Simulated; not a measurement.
## SnSe (Pnma): the dielectric response by several routes

Aim: the electronic dielectric constant of SnSe (Pnma) by perturbation theory, a sum over states and the RPA step of G0W0.

Main program and level: unnamed code; linear response on PBE, plane waves, PAW.

In doubt: the program warns that the response may not be converged on this k-mesh (step 2), which bears on dielectric and field responses.

**1. Starting point**

It takes space group Pnma (No. 62, orthorhombic). The conventional cell has a = 11.502 Å, b = 4.154 Å, c = 4.444 Å, α = 90.00°, β = 90.00°, γ = 90.00°. Sn has 5 Se at 2.77 to 3.32 Å nearest. Nearest to Se lie 5 Sn at 2.77 to 3.32 Å. Farther neighbours and most contacts between anions are not listed.

Geometry: measured lattice cell, ions relaxed with PBE; the structure entry is the Materials Project's. The runs that relaxed it are not among those shown. The default PAW set here is soft_2. Its files were made with PBE.

**2. Response to a homogeneous field**

ε∞ sets how strongly the crystal screens. Perturbation theory gives it with local fields and without a sum over empty bands.

This step: dielectric response by perturbation theory, PBE, plane waves, PAW.

input.yaml

```yaml
crystal:
  lattice:
    - [11.5022, 0.0, 0.0]
    - [0.0, 4.154, 0.0]
    - [0.0, 0.0, 4.4445]
  atoms:
    - { symbol: Sn, position: [0.6180906623, 0.75, 0.397535038] }
    - { symbol: Sn, position: [0.8819093377, 0.25, 0.897535038] }
    - { symbol: Sn, position: [0.3819093377, 0.25, 0.602464962] }
    - { symbol: Sn, position: [0.1180906623, 0.75, 0.102464962] }
    - { symbol: Se, position: [0.1433532693, 0.25, 0.5232051378] }
    - { symbol: Se, position: [0.6433532693, 0.25, 0.9767948622] }
    - { symbol: Se, position: [0.3566467307, 0.75, 0.0232051378] }
    - { symbol: Se, position: [0.8566467307, 0.75, 0.4767948622] }
kpoints:
  mp_grid: { grid: [2, 6, 6] }
hamiltonian:
  xc: pbe
scf:
  occupations: { method: fixed }
dielectric: {}
```

Command:

```console
$ dft run input.yaml --threads 3 --pin off --max-ram 92160MiB --backend cuda --events-out ev --progress --plain --runs-dir out --devices 1 --max-vram 13GiB
```

Numbers of over 12 decimals in the logs are rounded to 6 here.

Output:

```text
GPUs: using 1 of 1 available (devices: 1).
Engine: dft, x86_64-unknown-linux-gnu
Pseudopotentials: kind: paw
Pseudopotential: Sn, paw, valence charge 14, recommended cutoff 420 eV (normal), Sn.paw
Pseudopotential: Se, paw, valence charge 16, recommended cutoff 420 eV (normal), Se.paw
Functional definition: PBE
  parameter kappa = 0.804
  parameter beta = 0.066725
  exchange = pbe_x(kappa = kappa, mu = beta*pi^2/3)
  correlation = pbe_c(beta = beta)
device memory: the entry about to start is reckoned to put 4.0 GiB on a device that reports 58.3 GiB free (of which the cap on the GPU budget leaves the run 13.0 GiB)
GPU FFT provider: cuFFT
GPU libraries: cuBLAS 13.8.2, cuFFT 12.4.0, cuSOLVER 12.3.4
Crystal: 8 atoms, lattice volume = 212.359 Å³
Basis set: ecut = 420 eV, 4145 PW (Γ), exchange–correlation on 160×60×60 points (8 copies of the dense FFT grid, shifted against one another)
Bands: 72, of which v1, the nominal top of the filled ones, is band 60 counted from 1 (59 counted from 0)
Symmetry: 8 space group operations
k-points: 40 of 72 (irreducible under 1 space group operation, time reversal used)
Non-local potential: Sn, projectors of the file, l = 0: 2, l = 1: 2, l = 2: 2, l = 3: 2
Non-local potential: Se, projectors of the file, l = 0: 2, l = 1: 2, l = 2: 3, l = 3: 1
PAW form: soft (Blöchl's): semilocal exchange-correlation on the pseudo side does not see the compensation charge
PAW one-centre angular grid: Sn, 590 points (default); XC on 64 Gauss nodes
PAW one-centre angular grid: Se, 590 points (default); XC on 64 Gauss nodes
Initial density: superposition of atomic densities (neutral atoms: chi_scale 0, normalization atom), corrected by the library's trained network
Initial wavefunctions: pseudopotential atomic-orbital guess
GPU buffer pool allocated for 72000 grid points (all kernels)
GPU transforms: local potential and band sums: pruned to the plane-wave sphere, on 80×27×30
Functional: x = pbe(κ = 0.804, μ = 0.219515), c = pbe(β = 0.066725)
SCF iter   1: F=—  HF=-45976.561978 eV  |F-HF|=—  |Δ(HF+E_count)|=         —  Δρ=1.32e-3  dr2=3.77e-3  ethr=1.77e-3  ⟨swp⟩=4.8  Hψ=9020  notcnv=0  defer=383
preconditioner: auto → Resta (q_TF=auto, 2.481 Å⁻¹)  ε∞=2.9  [insulator: Δε(μ)=0.455 eV  Ē_g=16.750 eV  n_scr=56 (ndim 8)  ℏωp=22.8 eV  f_vac=0.001  ε∞_Penn≈2.9]
SCF iter   2: F=—  HF=-45976.560027 eV  |F-HF|=—  |Δ(HF+E_count)|=   1.95e-3  Δρ=6.82e-4  dr2=8.57e-4  ethr=3.14e-6  ⟨swp⟩=2.1  Hψ=5814  notcnv=0  defer=393
SCF iter   3: F=—  HF=-45976.560521 eV  |F-HF|=—  |Δ(HF+E_count)|=   4.94e-4  Δρ=2.65e-4  dr2=1.05e-4  ethr=7.14e-7  ⟨swp⟩=2.0  Hψ=4321  notcnv=0  defer=392
SCF iter   4: F=—  HF=-45976.560407 eV  |F-HF|=—  |Δ(HF+E_count)|=   1.14e-4  Δρ=8.85e-5  dr2=1.41e-5  ethr=8.79e-8  ⟨swp⟩=2.0  Hψ=4999  notcnv=0  defer=326
SCF iter   5: F=—  HF=-45976.560914 eV  |F-HF|=—  |Δ(HF+E_count)|=   5.07e-4  Δρ=1.95e-5  dr2=1.15e-6  ethr=1.17e-8  ⟨swp⟩=2.0  Hψ=4513  notcnv=0  defer=252
SCF iter   6: F=—  HF=-45976.560913 eV  |F-HF|=—  |Δ(HF+E_count)|=   6.56e-7  Δρ=7.80e-6  dr2=9.96e-8  ethr=9.58e-10  ⟨swp⟩=2.0  Hψ=5033  notcnv=0  defer=252
SCF iter   7: F=—  HF=-45976.560913 eV  |F-HF|=—  |Δ(HF+E_count)|=   1.21e-7  Δρ=1.66e-6  dr2=4.85e-9  ethr=8.30e-11  ⟨swp⟩=2.0  Hψ=3433  notcnv=0  defer=252
SCF iter   8: F=—  HF=-45976.560913 eV  |F-HF|=—  |Δ(HF+E_count)|=   1.49e-9  Δρ=3.67e-7  dr2=2.68e-10  ethr=4.04e-12  ⟨swp⟩=2.0  Hψ=5033  notcnv=0  defer=252
SCF iter   9: F=-45976.560913 eV  HF=-45976.560913 eV  |F-HF|=7.28e-12  |Δ(HF+E_count)|=  1.96e-10  Δρ=6.69e-8  dr2=1.25e-11  ethr=1.00e-12  ⟨swp⟩=9.8  Hψ=11131  notcnv=0
SCF 1 converged in 9 iterations: F = -45976.560913 eV  dr2 = 1.25e-11
  greatest PAW one-centre occupation: 1.000 electrons in one spin orbital (limit 2), on the Se atom at site 7 (counted from 0), in its partial waves of l = 2
the response reads at least the filled bands of the reference SCF and the lowest empty band at each k-point, and that SCF's band table does not vouch for those bands. The notice of the band table in this run's record says why
device memory: the entry about to start is reckoned to put 0.1 GiB (of the 0.3 GiB reckoned in all, the device holds 0.2 GiB already) on a device that reports 51.0 GiB free (of which the cap on the GPU budget leaves the run 12.8 GiB)
device memory: the entry about to start is reckoned to put 3.2 GiB (of the 3.4 GiB reckoned in all, the device holds 0.2 GiB already) on a device that reports 51.0 GiB free (of which the cap on the GPU budget leaves the run 12.8 GiB)
DFPT response loops at Γ: preconditioner auto → Resta (q_TF=auto, 2.481 Å⁻¹)  ε∞=11.5 (no band partly filled); β = 1.00, the filter's whole step (`scf.mixing.beta` (0.50) is not read by the response loops at its default; to damp them type it under 1.00, their step now; it binds the ground state too); Broyden in place of MSR1
── the response to a field inside a basis, on 6×14×12 k-points: an SCF that follows is theirs, and a resumed run solves both again ──
device memory: the entry about to start is reckoned to put 1.4 GiB on a device that reports 63.4 GiB free (of which the cap on the GPU budget leaves the run 12.8 GiB)
GPU FFT provider: cuFFT
GPU libraries: cuBLAS 13.8.2, cuFFT 12.4.0, cuSOLVER 12.3.4
Bands: 61, of which v1, the nominal top of the filled ones, is band 60 counted from 1 (59 counted from 0)
k-points: 126
Initial density: handed on by an earlier stage of this run
Initial wavefunctions: pseudopotential atomic-orbital guess (no wavefunctions were taken with the density)
GPU buffer pool allocated for 72000 grid points (all kernels)
GPU transforms: band sums: pruned to the plane-wave sphere, on 80×27×30
Eigensolver: Dense (126 Hₖ)
SCF iter   1: F=—  HF=-45976.459934 eV  |F-HF|=—  |Δ(HF+E_count)|=         —  Δρ=4.56e-4  dr2=4.13e-4  ethr=1.00e-1
preconditioner: auto → Resta (q_TF=auto, 2.481 Å⁻¹)  ε∞=3.4  [insulator: Δε(μ)=0.554 eV  Ē_g=14.739 eV  n_scr=56 (ndim 8)  ℏωp=22.8 eV  f_vac=0.001  ε∞_Penn≈3.4]
SCF iter   2: F=—  HF=-45976.459935 eV  |F-HF|=—  |Δ(HF+E_count)|=   1.16e-6  Δρ=2.38e-4  dr2=9.03e-5  ethr=3.44e-7
SCF iter   3: F=—  HF=-45976.459964 eV  |F-HF|=—  |Δ(HF+E_count)|=   2.91e-5  Δρ=5.63e-5  dr2=6.40e-6  ethr=7.52e-8
SCF iter   4: F=—  HF=-45976.459967 eV  |F-HF|=—  |Δ(HF+E_count)|=   2.48e-6  Δρ=1.42e-5  dr2=5.20e-7  ethr=5.33e-9
SCF iter   5: F=-45976.459967 eV  HF=-45976.459967 eV  |F-HF|=1.23e-8  |Δ(HF+E_count)|=   6.66e-8  Δρ=4.52e-6  dr2=5.46e-8  ethr=4.33e-10
SCF 1 converged in 5 iterations: F = -45976.459967 eV  dr2 = 5.46e-8
  greatest PAW one-centre occupation: 1.000 electrons in one spin orbital (limit 2), on the Se atom at site 5 (counted from 0), in its partial waves of l = 2
device memory: the entry about to start is reckoned to put 0.1 GiB (of the 1.1 GiB reckoned in all, the device holds 1.0 GiB already) on a device that reports 60.0 GiB free (of which the cap on the GPU budget leaves the run 12.0 GiB)
device memory: the entry about to start is reckoned to put 7.8 GiB (of the 7.8 GiB reckoned in all, the device holds 0.1 GiB already) on a device that reports 60.9 GiB free (of which the cap on the GPU budget leaves the run 12.6 GiB)
DFPT response loops at Γ: preconditioner auto → Resta (q_TF=auto, 2.481 Å⁻¹)  ε∞=10.4 (no band partly filled); β = 1.00, the filter's whole step (`scf.mixing.beta` (0.50) is not read by the response loops at its default; to damp them type it under 1.00, their step now; it binds the ground state too); Broyden in place of MSR1
WARN: field response: inside a basis, on 6×14×12 points, no mesh in reach settles it: take ε∞, Z* and everything formed from them with what they may err, as stated (eps_inf_uncertainty, zstar_uncertainty_e), and compare with field_mesh: kpoints on a denser kpoints.mp_grid
SCF converged after 9 iterations
Free energy (F): -45976.560913 eV
Harris-Foulkes:  -45976.560913 eV  (|F-HF|=7.28e-12)
Internal energy: -45976.560913 eV  (E = F + TS)
E sigma→0 (E₀):  -45976.560913 eV
Fermi energy:    9.133172 eV
--- Per-component energies (eV) ---
  E_band       = -1869.762279
  E_kinetic    = 1216.892297
  E_local      = -13187.151995  (includes V_loc(G=0)·N_el)
  E_nonlocal   = -2513.928503
  E_hartree    = 6961.021310
  E_xc         = -1950.395334
  E_vxc        = -779.888843  (∫ρ·V_xc dr)
  E_paw        = -24179.720843  (= ΣΔE_a)
  E_vpaw       = -527.725346  (= ΣTr[D̂ρ^β])
  E_aug_tail   = -0.002343  (compensation charges beyond the density's cutoff)
  E_ewald      = -12323.275503
  E_smearing   = -0.000000  (= −TS)
  E_closure    = 0.000000  (closes the sum)
  Σ components = -45976.560913   (vs F -45976.560913, Δ=0.00e0)
--- Band table (eV; the first three rows and the last of 40) ---
  k-point 0: bands = [... 56 lower, 7.5417, 7.8776, 8.3574, 8.5674, 9.7444, 11.9964, 12.1859, 12.1984, ... 8 higher]
  k-point 1: bands = [... 56 lower, 7.6074, 8.0915, 8.3744, 8.5876, 9.8177, 11.1335, 11.8448, 12.0129, ... 8 higher]
  k-point 2: bands = [... 56 lower, 7.9005, 8.4320, 8.6082, 9.1332, 9.9954, 10.4219, 10.6585, 10.8320, ... 8 higher]
  k-point 39: bands = [... 56 lower, 7.5375, 7.5375, 7.5375, 7.5375, 11.5428, 11.5428, 11.5428, 11.5428, ... 8 higher]
--- Dielectric response (ions clamped): 3 representative field directions + reference, inside a basis on a mesh of 1008 k-points (Σ response iterations 18) ---
  ε∞ (high-frequency dielectric tensor):
       18.964440     0.000000     0.000000
        0.000000    23.589246     0.000000
        0.000000     0.000000    20.728189
  Born effective charges Z* (e; rows j = field, columns β = displacement):
    site 0:
         3.76243    0.00000   -0.00122
         0.00000    4.34965    0.00000
         0.62400    0.00000    3.76585
    site 1:
         3.76243    0.00000    0.00122
         0.00000    4.34965    0.00000
        -0.62400    0.00000    3.76585
    site 2:
         3.76243    0.00000   -0.00122
         0.00000    4.34965    0.00000
         0.62400    0.00000    3.76585
    site 3:
         3.76243    0.00000    0.00122
         0.00000    4.34965    0.00000
        -0.62400    0.00000    3.76585
    site 4:
        -3.76243   -0.00000   -0.54226
        -0.00000   -4.34965   -0.00000
        -0.56615   -0.00000   -3.76585
    site 5:
        -3.76243   -0.00000    0.54226
        -0.00000   -4.34965   -0.00000
         0.56615   -0.00000   -3.76585
    site 6:
        -3.76243   -0.00000    0.54226
        -0.00000   -4.34965   -0.00000
         0.56615   -0.00000   -3.76585
    site 7:
        -3.76243   -0.00000   -0.54226
        -0.00000   -4.34965   -0.00000
        -0.56615   -0.00000   -3.76585
  Z* charge neutrality: 8.474e-2 e pre-enforcement
  solved inside a basis spanned on kpoints, on 6×14×12 k-points transformed towards the longest dipole, which do not settle them: ε∞ is read to err by 8.6e-1, Z* by 5.3e-1 e (field_mesh: kpoints solves on kpoints); Z* is corrected for what the basis lacks
```

Run time: 1.7 min. Hardware: 1 × NVIDIA H100 80GB HBM3 (shared by 6 runs) with 3 threads of AMD EPYC 7R13 (Zen 3), shared host; peak memory 8 GiB; 3.6 min of CPU time.

This step gave:

```yaml
stated_error_of_eps_infinity: 0.86
```

One over ε∞ averages 0.05, well under the quarter of exact exchange in PBE0, which by this rule of thumb may open the gap too far.

High-frequency dielectric tensor:

```
18.96  0.00  0.00
 0.00 23.59  0.00
 0.00  0.00 20.73
```

Born effective charge (e), principal values of the symmetric part by kind of site:

| atom | atoms with these values | low | middle | high | mean |
| --- | --- | --- | --- | --- | --- |
| Sn1 | 4 | 3.45 | 4.08 | 4.35 | 3.96 |
| Se5 | 4 | -4.35 | -4.32 | -3.21 | -3.96 |

In full for Sn1:

```
3.76 0.00 0.00
0.00 4.35 0.00
0.62 0.00 3.77
```

**3. Independent-particle spectrum**

The independent-particle spectrum shows where the oscillator strength lies, before excitons and local fields.

This step: independent-particle optics on PBE, plane waves, PAW.

Changes to input.yaml since step 2:

```diff
@@ -20,2 +20,4 @@
   occupations: { method: fixed }
-dielectric: {}
+  n_extra_bands: 145
+output:
+  optics: { e_range: [0, 25], de: 0.1, sigma: 0.2 }
```

Output:

```text
[...]
GPUs: using 1 of 1 available (devices: 1).
[...]
GPU FFT provider: cuFFT
GPU libraries: cuBLAS 13.8.2, cuFFT 12.4.0, cuSOLVER 12.3.4
Crystal: 8 atoms, lattice volume = 212.359 Å³
Basis set: ecut = 420 eV, 4145 PW (Γ)
Bands: 205, of which v1, the nominal top of the filled ones, is band 60 counted from 1 (59 counted from 0)
Symmetry: 8 space group operations
[...]
k-points: 32 of 72
[...]
GPU buffer pool allocated for 72000 grid points (all kernels)
[...]
SCF iter   1: F=—  HF=-45976.560264 eV  |F-HF|=—  |Δ(HF+E_count)|=         —  Δρ=1.30e-3  dr2=3.83e-3  ethr=1.77e-3  ⟨swp⟩=4.2  Hψ=21887  notcnv=0  defer=4499
[...]
SCF iter  10: F=-45976.560935 eV  HF=-45976.560935 eV  |F-HF|=1.46e-11  |Δ(HF+E_count)|=    0.00e0  Δρ=2.00e-8  dr2=6.11e-13  ethr=1.00e-12  ⟨swp⟩=16.2  Hψ=58870  notcnv=0
SCF 1 converged in 10 iterations: F = -45976.560935 eV  dr2 = 6.11e-13
[...]
Optics k sum: 0 of 32 k-points
Optics k sum: 2 of 32 k-points
[...]
Optics k sum: 32 of 32 k-points
[...]
SCF converged after 10 iterations
Free energy (F): -45976.560935 eV
[...]
Internal energy: -45976.560935 eV  (E = F + TS)
E sigma→0 (E₀):  -45976.560935 eV
Fermi energy:    9.133173 eV
[...]
--- Band table (eV; the first three rows and the last of 32) ---
  k-point 0: bands = [... 56 lower, 7.5417, 7.8776, 8.3575, 8.5674, 9.7444, 11.9964, 12.1859, 12.1984, ... 141 higher]
  k-point 1: bands = [... 56 lower, 7.6074, 8.0915, 8.3744, 8.5876, 9.8177, 11.1335, 11.8448, 12.0129, ... 141 higher]
  k-point 2: bands = [... 56 lower, 7.9005, 8.4320, 8.6082, 9.1332, 9.9954, 10.4219, 10.6585, 10.8320, ... 141 higher]
  k-point 31: bands = [... 56 lower, 7.5375, 7.5375, 7.5375, 7.5375, 11.5428, 11.5428, 11.5428, 11.5428, ... 141 higher]
```

Wall time 2 min (1 × NVIDIA H100 80GB HBM3 (shared by 6 runs) with 3 threads); peak memory 3.7 GiB.

Numbers from this step:

| Item | Value |
| --- | --- |
| ε∞ without local fields (xx, yy, zz) | 20.29, 24.63, 22.14 |
| electrons in the f-sum (xx, yy, zz) | 75.42, 75.50, 75.34 |
| bands in the explicit sum (the static value is completed to all bands) | 205 |

The sum gives ε∞ = 20.29, 24.63 and 22.14 without local fields.

Independent particles, no local fields, Gaussian width 0.2 eV. Table of ε₂ by photon energy; read off at these points:

| photon energy (eV) | xx | yy | zz |
| --- | --- | --- | --- |
| 0.00 | 0 | 0 | 0 |
| 0.50 | 0.0220 | 0.571 | 0.0288 |
| 1.00 | 1.13 | 4.27 | 4.37 |
| 1.50 | 18.4 | 20.5 | 17.0 |
| 1.80 | 25.6 | 34.4 | 19.9 |
| 2.00 | 23.6 | 40.1 | 24.0 |
| 2.50 | 19.4 | 28.0 | 32.5 |
| 2.90 | 22.8 | 19.8 | 26.5 |
| 3.00 | 22.5 | 19.7 | 25.9 |
| 3.50 | 19.9 | 17.4 | 20.5 |
| 4.00 | 15.5 | 11.9 | 12.3 |
| 4.50 | 11.7 | 9.74 | 8.30 |
| 5.00 | 8.91 | 6.78 | 5.93 |
| 5.50 | 8.17 | 5.89 | 5.86 |
| 6.00 | 4.20 | 5.10 | 4.02 |
| 6.50 | 3.33 | 3.83 | 3.58 |
| 7.00 | 3.30 | 3.12 | 3.19 |
| 7.50 | 3.11 | 3.16 | 2.82 |
| 8.00 | 2.77 | 3.05 | 3.72 |
| 8.50 | 3.01 | 3.07 | 2.73 |
| 9.00 | 2.49 | 2.24 | 2.43 |
| 9.50 | 2.40 | 1.86 | 2.12 |
| 10.00 | 1.57 | 1.50 | 1.78 |
| 10.50 | 1.37 | 1.19 | 1.55 |
| 11.00 | 1.08 | 1.03 | 1.20 |
| 11.50 | 0.887 | 0.886 | 0.904 |
| 12.00 | 0.681 | 0.778 | 0.780 |
| 12.50 | 0.540 | 0.703 | 0.685 |
| 13.00 | 0.546 | 0.581 | 0.604 |
| 13.50 | 0.554 | 0.506 | 0.550 |
| 14.00 | 0.526 | 0.478 | 0.510 |
| 14.50 | 0.455 | 0.421 | 0.446 |
| 15.00 | 0.396 | 0.368 | 0.398 |
| 15.50 | 0.382 | 0.358 | 0.373 |
| 16.00 | 0.334 | 0.332 | 0.340 |
| 16.50 | 0.297 | 0.302 | 0.324 |
| 17.00 | 0.268 | 0.292 | 0.291 |
| 17.50 | 0.241 | 0.273 | 0.265 |
| 18.00 | 0.200 | 0.239 | 0.218 |
| 18.50 | 0.174 | 0.212 | 0.206 |
| 19.00 | 0.167 | 0.189 | 0.182 |
| 19.50 | 0.152 | 0.165 | 0.156 |
| 20.00 | 0.147 | 0.148 | 0.144 |
| 20.50 | 0.138 | 0.127 | 0.136 |
| 21.00 | 0.124 | 0.113 | 0.122 |
| 21.50 | 0.119 | 0.110 | 0.109 |
| 22.00 | 0.132 | 0.125 | 0.118 |
| 22.50 | 0.230 | 0.220 | 0.214 |
| 23.00 | 0.299 | 0.284 | 0.291 |
| 23.50 | 0.276 | 0.277 | 0.278 |
| 24.00 | 0.300 | 0.305 | 0.321 |
| 24.50 | 0.344 | 0.330 | 0.341 |
| 25.00 | 0.264 | 0.254 | 0.275 |

Independent particles, no local fields, Gaussian width 0.2 eV. Loss function against photon energy; read off at these points:

| photon energy (eV) | xx | yy | zz |
| --- | --- | --- | --- |
| 0.0 | 0 | 0 | 0 |
| 1.0 | 0.00157 | 0.00436 | 0.00493 |
| 2.0 | 0.0321 | 0.0206 | 0.0210 |
| 3.0 | 0.0422 | 0.0506 | 0.0386 |
| 4.0 | 0.0598 | 0.0696 | 0.0579 |
| 5.0 | 0.0895 | 0.101 | 0.104 |
| 6.0 | 0.0942 | 0.123 | 0.145 |
| 7.0 | 0.187 | 0.195 | 0.211 |
| 8.0 | 0.257 | 0.242 | 0.227 |
| 9.0 | 0.261 | 0.229 | 0.274 |
| 10.0 | 0.248 | 0.284 | 0.311 |
| 11.0 | 0.342 | 0.419 | 0.355 |
| 12.0 | 0.498 | 0.613 | 0.566 |
| 13.0 | 1.08 | 0.886 | 0.919 |
| 14.0 | 1.44 | 1.53 | 1.44 |
| 15.0 | 2.24 | 2.49 | 2.27 |
| 16.0 | 2.99 | 2.98 | 2.93 |
| 16.2 | 3.08 | 3.07 | 2.95 |
| 16.6 | 3.25 | 2.86 | 2.88 |
| 17.0 | 3.01 | 2.54 | 2.80 |
| 18.0 | 2.09 | 2.03 | 2.11 |
| 19.0 | 1.05 | 1.24 | 1.23 |
| 20.0 | 0.610 | 0.673 | 0.637 |
| 21.0 | 0.371 | 0.351 | 0.383 |
| 22.0 | 0.249 | 0.238 | 0.227 |
| 23.0 | 0.514 | 0.480 | 0.483 |
| 24.0 | 0.492 | 0.498 | 0.511 |
| 25.0 | 0.586 | 0.532 | 0.590 |

(Continued in part 2 of 2.)

[Paths, hosts, dates, memory and timing lines, banners, echoed tables and standing remarks are left out of the program output.]

[Logs are printed without paths, hosts, clocks, repeated set-up lines and the standing remarks that a program may print on its own settings, such as how far it seeks lower states.]

[Runs of the session that timed out or met a known fault of the program may be left out.]

[Cells called generated may have been cut or substituted from an entry of the Crystallography Open Database or the Materials Project.]

[Hosts, paths, dates, database ids (printed as entryN), source tags and the programs' standing remarks are cut or masked in the printed files.]
